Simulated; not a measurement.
**Simulated STM of V(110)-(2x2)-Se, top site**

The cell holds 17 atoms: 16 V and 1 Se. Cell: a = 5.231 Å, b = 5.231 Å, c = 26.190 Å, α = 90.0°, β = 90.0°, γ = 70.5°. Vacuum lies along c.

- method: plane-wave DFT, PBE, built-in PAW; Tersoff-Hamann images (and 1 further level or step)
- program: unnamed code
- settings of one run: cutoff 420 eV, 12×12×1 k-mesh, Fermi-Dirac occupations, smearing width 0.05 eV, surface V(110)-(2x2)-Se, top site, biases (-0.1, -0.5, -1, 0.1, 0.5, 1) V, heights (3, 4.5) Å, PAW set soft 2
- cost: 4 runs, 7 min in all on 4 threads of Intel Xeon 6975P-C (Granite Rapids), shared host (the runs of this entry)
- notes: This run has no spin polarisation, although V can carry a moment. The program’s warnings: xc potential rough in thin density. Windows of 0.1 eV or less hold few states of the mesh, so their images are sensitive to sampling. The in-plane cell was held at the value typed in, not relaxed. The main runs have no spin polarisation; a magnetic state could lie lower and would change these results. Spin-orbit coupling is left out.
- work function: 4.82 eV
- filled states, sample bias -0.1 V, setpoint the mean density at 3 Å: corrugation 0.80 Å, highest over Se
- filled states, sample bias -0.1 V, setpoint the mean density at 4.5 Å: corrugation 0.45 Å, highest over Se
- filled states, sample bias -0.5 V, setpoint the mean density at 3 Å: corrugation 0.80 Å, highest over Se
- filled states, sample bias -0.5 V, setpoint the mean density at 4.5 Å: corrugation 0.47 Å, highest over Se
- filled states, sample bias -1 V, setpoint the mean density at 3 Å: corrugation 0.86 Å, highest over Se
- filled states, sample bias -1 V, setpoint the mean density at 4.5 Å: corrugation 0.51 Å, highest over Se
- empty states, sample bias +0.1 V, setpoint the mean density at 3 Å: corrugation 1.1 Å, highest over Se
- empty states, sample bias +0.1 V, setpoint the mean density at 4.5 Å: corrugation 0.65 Å, highest over Se
- empty states, sample bias +0.5 V, setpoint the mean density at 3 Å: corrugation 0.49 Å, highest 0.8 Å off the nearest upper atom (Se)
- empty states, sample bias +0.5 V, setpoint the mean density at 4.5 Å: corrugation 0.18 Å, highest 0.7 Å off the nearest upper atom (Se)
- empty states, sample bias +1 V, setpoint the mean density at 3 Å: corrugation 0.31 Å, highest 1.2 Å off the nearest upper atom (Se)
- empty states, sample bias +1 V, setpoint the mean density at 4.5 Å: corrugation 0.075 Å, highest 1.5 Å off the nearest upper atom (Se)

The bright spots lie over Se in the filled states and over Se or, by bias and height, over a point to the side of Se or, by bias and height, over a site between the upper atoms in the empty states, with corrugations from 0.075 to 1.1 Å. Between 3 and 5 Å the density falls as exp(−2κz) with κ from 1.16 to 1.29 Å⁻¹, so the current drops by a factor of 10 to 13 per ångström.

[Hosts, paths, dates, database ids (printed as entryN), source tags and the programs' standing remarks are cut or masked in the printed files.]
